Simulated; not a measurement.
## Preparing MgF2 (P4_2/mnm) as a host crystal

Aim: the runs on the perfect crystal MgF2 (P4_2/mnm) that a defect calculation needs first.

Main program and level: unnamed code; plane-wave PAW DFT, PBEsol; relaxation of the defect-free supercell from random displacements, a test of the host's stability.

## (1) Starting point

The cell holds 72 atoms: 24 Mg and 48 F. Its edges and angles: a = 9.277 Å, b = 9.277 Å, c = 9.187 Å, α = 90.0°, β = 90.0°, γ = 90.0°.

## (2) Defect free supercell relaxed from displaced atoms

The input displaces the atoms at random before the relaxation, so that it can leave a symmetric saddle if there is one.

File pristine.rattled/input.yaml:

```yaml
crystal:
  lattice:
    - [9.277031, 0.0, 0.0]
    - [0.0, 9.277031, 0.0]
    - [0.0, 0.0, 9.1870524]
  atoms:
    - { symbol: Mg, position: [0.0, 0.0, 0.0] }
    - { symbol: Mg, position: [0.25, 0.25, 0.1666666667] }
    - { symbol: F, position: [0.1516902, 0.1516902, 0.0] }
    - { symbol: F, position: [0.3483098, 0.3483098, 0.0] }
    - { symbol: F, position: [0.0983098, 0.4016902, 0.1666666667] }
    - { symbol: F, position: [0.4016902, 0.0983098, 0.1666666667] }
    - { symbol: Mg, position: [0.0, 0.0, 0.3333333333] }
    - { symbol: Mg, position: [0.25, 0.25, 0.5] }
    - { symbol: F, position: [0.1516902, 0.1516902, 0.3333333333] }
    - { symbol: F, position: [0.3483098, 0.3483098, 0.3333333333] }
    - { symbol: F, position: [0.0983098, 0.4016902, 0.5] }
    - { symbol: F, position: [0.4016902, 0.0983098, 0.5] }
    - { symbol: Mg, position: [0.0, 0.0, 0.6666666667] }
    - { symbol: Mg, position: [0.25, 0.25, 0.8333333333] }
    - { symbol: F, position: [0.1516902, 0.1516902, 0.6666666667] }
    - { symbol: F, position: [0.3483098, 0.3483098, 0.6666666667] }
    - { symbol: F, position: [0.0983098, 0.4016902, 0.8333333333] }
    - { symbol: F, position: [0.4016902, 0.0983098, 0.8333333333] }
    - { symbol: Mg, position: [0.0, 0.5, 0.0] }
    - { symbol: Mg, position: [0.25, 0.75, 0.1666666667] }
    - { symbol: F, position: [0.1516902, 0.6516902, 0.0] }
    - { symbol: F, position: [0.3483098, 0.8483098, 0.0] }
    - { symbol: F, position: [0.0983098, 0.9016902, 0.1666666667] }
    - { symbol: F, position: [0.4016902, 0.5983098, 0.1666666667] }
    - { symbol: Mg, position: [0.0, 0.5, 0.3333333333] }
    - { symbol: Mg, position: [0.25, 0.75, 0.5] }
    - { symbol: F, position: [0.1516902, 0.6516902, 0.3333333333] }
    - { symbol: F, position: [0.3483098, 0.8483098, 0.3333333333] }
    - { symbol: F, position: [0.0983098, 0.9016902, 0.5] }
    - { symbol: F, position: [0.4016902, 0.5983098, 0.5] }
    - { symbol: Mg, position: [0.0, 0.5, 0.6666666667] }
    - { symbol: Mg, position: [0.25, 0.75, 0.8333333333] }
    - { symbol: F, position: [0.1516902, 0.6516902, 0.6666666667] }
    - { symbol: F, position: [0.3483098, 0.8483098, 0.6666666667] }
    - { symbol: F, position: [0.0983098, 0.9016902, 0.8333333333] }
    - { symbol: F, position: [0.4016902, 0.5983098, 0.8333333333] }
    - { symbol: Mg, position: [0.5, 0.0, 0.0] }
    - { symbol: Mg, position: [0.75, 0.25, 0.1666666667] }
    - { symbol: F, position: [0.6516902, 0.1516902, 0.0] }
    - { symbol: F, position: [0.8483098, 0.3483098, 0.0] }
    - { symbol: F, position: [0.5983098, 0.4016902, 0.1666666667] }
    - { symbol: F, position: [0.9016902, 0.0983098, 0.1666666667] }
    - { symbol: Mg, position: [0.5, 0.0, 0.3333333333] }
    - { symbol: Mg, position: [0.75, 0.25, 0.5] }
    - { symbol: F, position: [0.6516902, 0.1516902, 0.3333333333] }
    - { symbol: F, position: [0.8483098, 0.3483098, 0.3333333333] }
    - { symbol: F, position: [0.5983098, 0.4016902, 0.5] }
    - { symbol: F, position: [0.9016902, 0.0983098, 0.5] }
    - { symbol: Mg, position: [0.5, 0.0, 0.6666666667] }
    - { symbol: Mg, position: [0.75, 0.25, 0.8333333333] }
    - { symbol: F, position: [0.6516902, 0.1516902, 0.6666666667] }
    - { symbol: F, position: [0.8483098, 0.3483098, 0.6666666667] }
    - { symbol: F, position: [0.5983098, 0.4016902, 0.8333333333] }
    - { symbol: F, position: [0.9016902, 0.0983098, 0.8333333333] }
    - { symbol: Mg, position: [0.5, 0.5, 0.0] }
    - { symbol: Mg, position: [0.75, 0.75, 0.1666666667] }
    - { symbol: F, position: [0.6516902, 0.6516902, 0.0] }
    - { symbol: F, position: [0.8483098, 0.8483098, 0.0] }
    - { symbol: F, position: [0.5983098, 0.9016902, 0.1666666667] }
    - { symbol: F, position: [0.9016902, 0.5983098, 0.1666666667] }
    - { symbol: Mg, position: [0.5, 0.5, 0.3333333333] }
    - { symbol: Mg, position: [0.75, 0.75, 0.5] }
    - { symbol: F, position: [0.6516902, 0.6516902, 0.3333333333] }
    - { symbol: F, position: [0.8483098, 0.8483098, 0.3333333333] }
    - { symbol: F, position: [0.5983098, 0.9016902, 0.5] }
    - { symbol: F, position: [0.9016902, 0.5983098, 0.5] }
    - { symbol: Mg, position: [0.5, 0.5, 0.6666666667] }
    - { symbol: Mg, position: [0.75, 0.75, 0.8333333333] }
    - { symbol: F, position: [0.6516902, 0.6516902, 0.6666666667] }
    - { symbol: F, position: [0.8483098, 0.8483098, 0.6666666667] }
    - { symbol: F, position: [0.5983098, 0.9016902, 0.8333333333] }
    - { symbol: F, position: [0.9016902, 0.5983098, 0.8333333333] }
basis:
  ecutwfc: 420
  xc_grid: 2
hamiltonian:
  xc: pbesol
kpoints:
  mp_grid: { grid: [1, 1, 1] }
scf:
  occupations: { method: fermi_dirac, width: 0.01 }
  max_iter: 80
output:
  forces: true
relax:
  f_tol: 0.01
  max_steps: 120
  random_displacement: { amplitude: 0.08, seed: 57 }
checkpoint:
  write: "../pristine.rattled.run"
  compress: false
  write_wavefunctions: false
  write_every: 100000
```

Started as:

```bash
dft run input.yaml --threads 1 --pin off --max-ram 7536MiB --backend cpu --events-out ev --progress --plain --runs-dir out
```

Numbers of over 12 decimals in the logs are rounded to 6 here.

The program printed:

```text
[... repeated set-up lines and file paths are left out, and long positions are rounded to six places ...]
Engine: dft, aarch64-unknown-linux-gnu
Pseudopotentials: kind: paw
Pseudopotential: Mg, paw, valence charge 10, recommended cutoff 420 eV (normal), Mg.paw
Pseudopotential: F, paw, valence charge 7, recommended cutoff 420 eV (normal), F.paw
Functional definition: PBEsol
  exchange = pbesol_x
  correlation = pbesol_c
Crystal: 72 atoms, lattice volume = 790.668 Å³
Basis set: ecut = 420 eV, 15451 PW (Γ), exchange–correlation on 128×128×128 points (8 copies of the dense FFT grid, shifted against one another)
Bands: 360, of which v1, the nominal top of the filled ones, is band 288 counted from 1 (287 counted from 0)
Symmetry: 1 space group operations
k-points: 1
Non-local potential: Mg, projectors of the file, l = 0: 3, l = 1: 2, l = 2: 1
Non-local potential: F, projectors of the file, l = 0: 2, l = 1: 2, l = 2: 1
PAW form: soft (Blöchl's): semilocal exchange-correlation on the pseudo side does not see the compensation charge
PAW frozen core: Mg, regenerated for the run's functional, and the local potential with it (the file was generated under x = pbe(κ = 0.804, μ = 0.219515), c = pbe(β = 0.066725))
PAW frozen core: F, regenerated for the run's functional, and the local potential with it (the file was generated under x = pbe(κ = 0.804, μ = 0.219515), c = pbe(β = 0.066725))
PAW one-centre angular grid: Mg, 110 points (default); XC on 64 Gauss nodes
PAW one-centre angular grid: F, 110 points (default); XC on 64 Gauss nodes
Initial density: superposition of atomic densities (neutral atoms: chi_scale 0, normalization atom), corrected by the library's trained network
Initial wavefunctions: pseudopotential atomic-orbital guess
Functional: x = pbesol(κ = 0.804, μ = 0.123457), c = pbesol(β = 0.046)
SCF iter   1: F=—  HF=-84428.867620 eV  |F-HF|=—  |Δ(HF+E_count)|=         —  Δρ=1.43e-2  dr2=9.63e-1  ethr=1.77e-3  ⟨swp⟩=6.0  Hψ=1534  notcnv=0  defer=23
preconditioner: auto → Resta (q_TF=auto, 2.588 Å⁻¹)  ε∞=2.8  [insulator: Δε(μ)=6.408 eV  Ē_g=19.249 eV  σ=0.010 eV  W_gap=1.00  n_scr=250 (ndim 8)  ℏωp=25.9 eV  f_vac=0.095  D(μ)=0.00/eV (n_scr^D=0)  ε∞_Penn≈2.8]
SCF iter   2: F=—  HF=-84428.562829 eV  |F-HF|=—  |Δ(HF+E_count)|=   3.05e-1  Δρ=1.92e-3  dr2=9.36e-3  ethr=1.67e-4  ⟨swp⟩=2.0  Hψ=572  notcnv=0  defer=65
SCF iter   3: F=—  HF=-84428.562021 eV  |F-HF|=—  |Δ(HF+E_count)|=   8.08e-4  Δρ=7.86e-4  dr2=3.10e-3  ethr=1.63e-6  ⟨swp⟩=2.0  Hψ=565  notcnv=0  defer=65
SCF iter   4: F=—  HF=-84428.562781 eV  |F-HF|=—  |Δ(HF+E_count)|=   7.61e-4  Δρ=2.79e-4  dr2=3.78e-4  ethr=5.39e-7  ⟨swp⟩=2.0  Hψ=509  notcnv=0  defer=65
SCF iter   5: F=—  HF=-84428.564607 eV  |F-HF|=—  |Δ(HF+E_count)|=   1.83e-3  Δρ=7.52e-5  dr2=3.00e-5  ethr=6.56e-8  ⟨swp⟩=2.0  Hψ=583  notcnv=0  defer=65
SCF iter   6: F=-84428.564608 eV  HF=-84428.564608 eV  |F-HF|=5.17e-7  |Δ(HF+E_count)|=   4.60e-7  Δρ=1.82e-5  dr2=2.28e-6  ethr=4.34e-10  ⟨swp⟩=4.0  Hψ=1132  notcnv=0
SCF 1 converged in 6 iterations: F = -84428.564608 eV  dr2 = 2.28e-6
  greatest PAW one-centre occupation: 1.000 electrons in one spin orbital (limit 2), on the Mg atom at site 43 (counted from 0), in its partial waves of l = 0
relax step   1: F+E_penalty+E_count = -84428.56460813 eV  Δ(F+E_penalty+E_count) = +0.000e0 eV  max|allowed force component| = 1.665e0 eV/Å  Δτ_max = 0.0000 Å  (6 SCF iters, dr2 threshold 2.50e-6 eV, accepted)
[... the SCF cycles and remarks between the steps are left out from here to the last step ...]
relax step   2: F+E_penalty+E_count = -84429.64202958 eV  Δ(F+E_penalty+E_count) = -1.077e0 eV  max|allowed force component| = 1.189e0 eV/Å  Δτ_max = 0.0586 Å  (5 SCF iters, dr2 threshold 1.00e-4 eV, accepted)
relax step   3: F+E_penalty+E_count = -84430.60176401 eV  Δ(F+E_penalty+E_count) = -9.597e-1 eV  max|allowed force component| = 2.447e-2 eV/Å  Δτ_max = 0.0760 Å  (6 SCF iters, dr2 threshold 8.84e-5 eV, accepted)
relax step   4: F+E_penalty+E_count = -84430.60176699 eV  Δ(F+E_penalty+E_count) = -2.976e-6 eV  max|allowed force component| = 2.398e-2 eV/Å  Δτ_max = 0.0000 Å  (4 SCF iters, accepted)
SCF iter   1: F=—  HF=-84430.600752 eV  |F-HF|=—  |Δ(HF+E_count)|=         —  Δρ=5.62e-4  dr2=1.07e-3  ethr=3.21e-6  ⟨swp⟩=5.0  Hψ=595  notcnv=0  defer=65
SCF iter   2: F=—  HF=-84430.600569 eV  |F-HF|=—  |Δ(HF+E_count)|=   1.84e-4  Δρ=2.90e-4  dr2=3.01e-4  ethr=1.86e-7  ⟨swp⟩=1.0  Hψ=414  notcnv=0  defer=65
SCF iter   3: F=—  HF=-84430.600643 eV  |F-HF|=—  |Δ(HF+E_count)|=   7.39e-5  Δρ=2.58e-5  dr2=2.57e-6  ethr=5.23e-8  ⟨swp⟩=2.0  Hψ=503  notcnv=0  defer=65
SCF iter   4: F=—  HF=-84430.602305 eV  |F-HF|=—  |Δ(HF+E_count)|=   1.66e-3  Δρ=1.68e-5  dr2=1.15e-6  ethr=4.46e-10  ⟨swp⟩=2.0  Hψ=583  notcnv=0  defer=65
SCF iter   5: F=-84430.602305 eV  HF=-84430.602305 eV  |F-HF|=2.33e-9  |Δ(HF+E_count)|=   1.74e-7  Δρ=3.35e-6  dr2=5.19e-8  ethr=1.74e-11  ⟨swp⟩=3.0  Hψ=1175  notcnv=0
SCF 5 converged in 5 iterations: F = -84430.602305 eV  dr2 = 5.19e-8
relax step   5: F+E_penalty+E_count = -84430.60230513 eV  Δ(F+E_penalty+E_count) = -5.381e-4 eV  max|allowed force component| = 4.106e-4 eV/Å  Δτ_max = 0.0056 Å  (5 SCF iters, accepted)
SCF converged after 5 iterations
Free energy (F): -84430.602305 eV
Harris-Foulkes:  -84430.602305 eV  (|F-HF|=2.33e-9)
Internal energy: -84430.602305 eV  (E = F + TS)
E sigma→0 (E₀):  -84430.602305 eV
Fermi energy:    5.705686 eV
--- Per-component energies (eV) ---
  E_band       = -9866.370067
  E_kinetic    = 11808.595675
  E_local      = -63833.294810  (includes V_loc(G=0)·N_el)
  E_nonlocal   = 5840.337763
  E_hartree    = 22964.189259
  E_xc         = -4495.934424
  E_vxc        = -5804.920750  (∫ρ·V_xc dr)
  E_paw        = -16053.987670  (= ΣΔE_a)
  E_vpaw       = -3805.571863  (= ΣTr[D̂ρ^β])
  E_aug_tail   = 0.098997  (compensation charges beyond the density's cutoff)
  E_ewald      = -40664.057036
  E_core_change = 3.449941  (= ΣΔE_core)
  E_smearing   = -0.000000  (= −TS)
  E_closure    = -0.000000  (closes the sum)
  Σ components = -84430.602305   (vs F -84430.602305, Δ=0.00e0)
--- Forces (eV/Å), atoms counted from 1 ---
  atom   1  Mg    -0.00011253    -0.00006890    -0.00014455
  atom   2  Mg    -0.00005548    -0.00008888    -0.00008507
  atom   3  F     -0.00015904     0.00009589    -0.00007131
  atom   4  F      0.00007795    -0.00027866     0.00004675
  atom   5  F      0.00024114     0.00008113     0.00017869
  atom   6  F     -0.00007444    -0.00027842    -0.00004344
  atom   7  Mg     0.00001784     0.00003551    -0.00022892
  atom   8  Mg    -0.00006442     0.00023533     0.00015483
  atom   9  F     -0.00014064     0.00008752    -0.00001019
  atom  10  F      0.00009690    -0.00004956    -0.00001702
  atom  11  F     -0.00006155     0.00024290     0.00017640
  atom  12  F     -0.00016337     0.00008301    -0.00011698
  atom  13  Mg     0.00007477    -0.00021821     0.00006643
  atom  14  Mg    -0.00018240    -0.00008756     0.00010308
  atom  15  F     -0.00014291     0.00023365    -0.00005060
  atom  16  F      0.00022615    -0.00021081     0.00008497
  atom  17  F      0.00001457    -0.00008498     0.00001432
  atom  18  F     -0.00022725    -0.00034141     0.00007025
  atom  19  Mg     0.00018518    -0.00010086    -0.00010218
  atom  20  Mg     0.00000839     0.00008714    -0.00000576
  atom  21  F     -0.00014072    -0.00015829    -0.00014570
  atom  22  F      0.00024922    -0.00039629    -0.00001504
  atom  23  F      0.00016343     0.00006932    -0.00029413
  atom  24  F     -0.00026928    -0.00020961     0.00010008
  atom  25  Mg     0.00007186     0.00017623    -0.00014646
  atom  26  Mg    -0.00009981    -0.00004817    -0.00016643
  atom  27  F     -0.00028662     0.00014013     0.00028033
  atom  28  F     -0.00000130     0.00000459     0.00020276
  atom  29  F      0.00018613     0.00006131     0.00021884
  atom  30  F     -0.00037941    -0.00019455     0.00002579
  atom  31  Mg    -0.00002281     0.00002971     0.00000605
  atom  32  Mg     0.00039916    -0.00004152    -0.00004277
  atom  33  F     -0.00026167    -0.00003287     0.00021821
  atom  34  F      0.00031378    -0.00013773     0.00023158
  atom  35  F      0.00030189     0.00033962    -0.00016374
  atom  36  F      0.00012938    -0.00020235     0.00000569
  atom  37  Mg     0.00023495    -0.00012606     0.00004094
  atom  38  Mg    -0.00019451     0.00000470     0.00008178
  atom  39  F     -0.00006332     0.00000263     0.00002517
  atom  40  F      0.00030830    -0.00026499    -0.00008244
  atom  41  F      0.00014264     0.00014224    -0.00004852
  atom  42  F     -0.00029478    -0.00026231    -0.00036882
  atom  43  Mg    -0.00028072     0.00000334     0.00015049
  atom  44  Mg     0.00006850    -0.00012229    -0.00013951
  atom  45  F     -0.00006481     0.00039277    -0.00007368
  atom  46  F      0.00005260    -0.00013094    -0.00016390
  atom  47  F      0.00010736     0.00033512    -0.00005023
  atom  48  F     -0.00015581    -0.00026539    -0.00002216
  atom  49  Mg    -0.00014305     0.00019424     0.00007101
  atom  50  Mg    -0.00011776     0.00012316    -0.00006667
  atom  51  F     -0.00029611     0.00029414     0.00003028
  atom  52  F     -0.00003431    -0.00015127    -0.00007969
  atom  53  F      0.00024019     0.00009814     0.00016710
  atom  54  F     -0.00017758    -0.00016886    -0.00031846
  atom  55  Mg    -0.00002773     0.00015662     0.00008567
  atom  56  Mg     0.00014138     0.00007609    -0.00004718
  atom  57  F     -0.00018239     0.00016056     0.00016493
  atom  58  F      0.00021364    -0.00011174    -0.00011020
  atom  59  F      0.00026698     0.00021951     0.00014335
  atom  60  F      0.00002990    -0.00019226     0.00003599
  atom  61  Mg    -0.00000810     0.00012957     0.00010422
  atom  62  Mg     0.00025431     0.00025897     0.00029185
  atom  63  F     -0.00017243     0.00025700    -0.00007145
  atom  64  F      0.00032653    -0.00004153    -0.00001062
  atom  65  F      0.00022858     0.00040895    -0.00002013
  atom  66  F     -0.00020407     0.00007536     0.00002939
  atom  67  Mg    -0.00009123     0.00007532    -0.00014128
  atom  68  Mg     0.00007992    -0.00012314    -0.00013441
  atom  69  F     -0.00030140     0.00018458    -0.00010954
  atom  70  F      0.00010601    -0.00029167    -0.00000981
  atom  71  F      0.00020013    -0.00012031     0.00007478
  atom  72  F     -0.00015868    -0.00011475     0.00010190
  max |Σ_I F_I| component: 1.35e-4 eV/Å
--- Relaxed structure (5 steps of the walk, 5 accepted, 0 SCFs on fresh bases) ---
  F+E_penalty+E_count = -84430.60230513 eV   max|allowed force component| = 4.106e-4 eV/Å
  atoms:
    - { symbol: Mg, position: [-0.000181, -0.000307, 0.000829] }
    - { symbol: Mg, position: [0.249812, 0.249697, 0.167482] }
    - { symbol: F, position: [0.151568, 0.151377, 0.000814] }
    - { symbol: F, position: [0.348068, 0.348012, 0.000816] }
    - { symbol: F, position: [0.098061, 0.401379, 0.167474] }
    - { symbol: F, position: [0.401562, 0.098016, 0.167486] }
    - { symbol: Mg, position: [-0.000192, -0.000308, 0.334159] }
    - { symbol: Mg, position: [0.249816, 0.249681, 0.500813] }
    - { symbol: F, position: [0.151560, 0.151378, 0.334148] }
    - { symbol: F, position: [0.348067, 0.348006, 0.334148] }
    - { symbol: F, position: [0.098073, 0.401372, 0.500811] }
    - { symbol: F, position: [0.401565, 0.097998, 0.500813] }
    - { symbol: Mg, position: [-0.000191, -0.000303, 0.667488] }
    - { symbol: Mg, position: [0.249818, 0.249702, 0.834146] }
    - { symbol: F, position: [0.151563, 0.151375, 0.667487] }
    - { symbol: F, position: [0.348061, 0.348014, 0.667473] }
    - { symbol: F, position: [0.098075, 0.401392, 0.834153] }
    - { symbol: F, position: [0.401570, 0.098024, 0.834138] }
    - { symbol: Mg, position: [-0.000195, 0.499703, 0.000815] }
    - { symbol: Mg, position: [0.249817, 0.749695, 0.167479] }
    - { symbol: F, position: [0.151551, 0.651390, 0.000821] }
    - { symbol: F, position: [0.348049, 0.848027, 0.000807] }
    - { symbol: F, position: [0.098065, 0.901379, 0.167498] }
    - { symbol: F, position: [0.401569, 0.598013, 0.167473] }
    - { symbol: Mg, position: [-0.000183, 0.499688, 0.334148] }
    - { symbol: Mg, position: [0.249818, 0.749696, 0.500810] }
    - { symbol: F, position: [0.151569, 0.651372, 0.334142] }
    - { symbol: F, position: [0.348073, 0.848004, 0.334140] }
    - { symbol: F, position: [0.098065, 0.901379, 0.500815] }
    - { symbol: F, position: [0.401574, 0.598016, 0.500812] }
    - { symbol: Mg, position: [-0.000180, 0.499690, 0.667479] }
    - { symbol: Mg, position: [0.249799, 0.749693, 0.834146] }
    - { symbol: F, position: [0.151562, 0.651380, 0.667469] }
    - { symbol: F, position: [0.348056, 0.848013, 0.667481] }
    - { symbol: F, position: [0.098048, 0.901368, 0.834154] }
    - { symbol: F, position: [0.401550, 0.598009, 0.834148] }
    - { symbol: Mg, position: [0.499802, -0.000296, 0.000811] }
    - { symbol: Mg, position: [0.749818, 0.249694, 0.167486] }
    - { symbol: F, position: [0.651558, 0.151382, 0.000821] }
    - { symbol: F, position: [0.848057, 0.348019, 0.000817] }
    - { symbol: F, position: [0.598066, 0.401373, 0.167482] }
    - { symbol: F, position: [0.901569, 0.098017, 0.167493] }
    - { symbol: Mg, position: [0.499821, -0.000313, 0.334143] }
    - { symbol: Mg, position: [0.749815, 0.249694, 0.500821] }
    - { symbol: F, position: [0.651569, 0.151365, 0.334153] }
    - { symbol: F, position: [0.848067, 0.348007, 0.334156] }
    - { symbol: F, position: [0.598063, 0.401369, 0.500818] }
    - { symbol: F, position: [0.901566, 0.098016, 0.500822] }
    - { symbol: Mg, position: [0.499817, -0.000315, 0.667478] }
    - { symbol: Mg, position: [0.749814, 0.249689, 0.834153] }
    - { symbol: F, position: [0.651574, 0.151363, 0.667482] }
    - { symbol: F, position: [0.848074, 0.348004, 0.667490] }
    - { symbol: F, position: [0.598059, 0.401371, 0.834139] }
    - { symbol: F, position: [0.901564, 0.098011, 0.834166] }
    - { symbol: Mg, position: [0.499817, 0.499689, 0.000809] }
    - { symbol: Mg, position: [0.749804, 0.749688, 0.167481] }
    - { symbol: F, position: [0.651565, 0.651372, 0.000805] }
    - { symbol: F, position: [0.848063, 0.848011, 0.000825] }
    - { symbol: F, position: [0.598054, 0.901369, 0.167469] }
    - { symbol: F, position: [0.901554, 0.598008, 0.167486] }
    - { symbol: Mg, position: [0.499812, 0.499687, 0.334145] }
    - { symbol: Mg, position: [0.749809, 0.749679, 0.500813] }
    - { symbol: F, position: [0.651563, 0.651364, 0.334147] }
    - { symbol: F, position: [0.848052, 0.848009, 0.334150] }
    - { symbol: F, position: [0.598056, 0.901356, 0.500813] }
    - { symbol: F, position: [0.901563, 0.598000, 0.500814] }
    - { symbol: Mg, position: [0.499811, 0.499695, 0.667481] }
    - { symbol: Mg, position: [0.749817, 0.749703, 0.834150] }
    - { symbol: F, position: [0.651567, 0.651372, 0.667489] }
    - { symbol: F, position: [0.848059, 0.848016, 0.667476] }
    - { symbol: F, position: [0.598064, 0.901383, 0.834150] }
    - { symbol: F, position: [0.901566, 0.598017, 0.834141] }
```

Wall time 2.6 min (1 thread of Arm Neoverse N1, shared host); peak memory 0.98 GiB.

The steps of the relaxation:

```csv
step,energy less that of the first step (eV),largest force component (eV/Å)
1,0.0000,1.6650
2,-1.0774,1.1890
3,-2.0372,0.0245
4,-2.0372,0.0240
5,-2.0377,0.0004
```

The relaxation ends 28 meV an atom lower than the displaced start, with a largest force component of 4.1e-4 eV/Å.

## (3) What came out

```json
{
 "symmetric supercell less the displaced and relaxed one": "0.000 eV"
}
```

In words: The energy fell by 2.038 eV from the randomly displaced start; the atoms end within 0.005 Å of the sites as typed, once the mean shift is taken out. The displaced cell ends within 0.01 eV of the symmetric one, so no lower structure shows in this supercell. All at zero temperature.

[Logs are printed without paths, hosts, clocks, repeated set-up lines and the standing remarks that a program may print on its own settings, such as how far it seeks lower states.]

[Hosts, paths, dates, database ids (printed as entryN), source tags and the programs' standing remarks are cut or masked in the printed files.]

[Runs of the host that timed out are not shown.]

[For some hosts the program warned that the k-mesh of the response run may be too coarse for force constants and the static dielectric constant; such warnings are not always shown.]
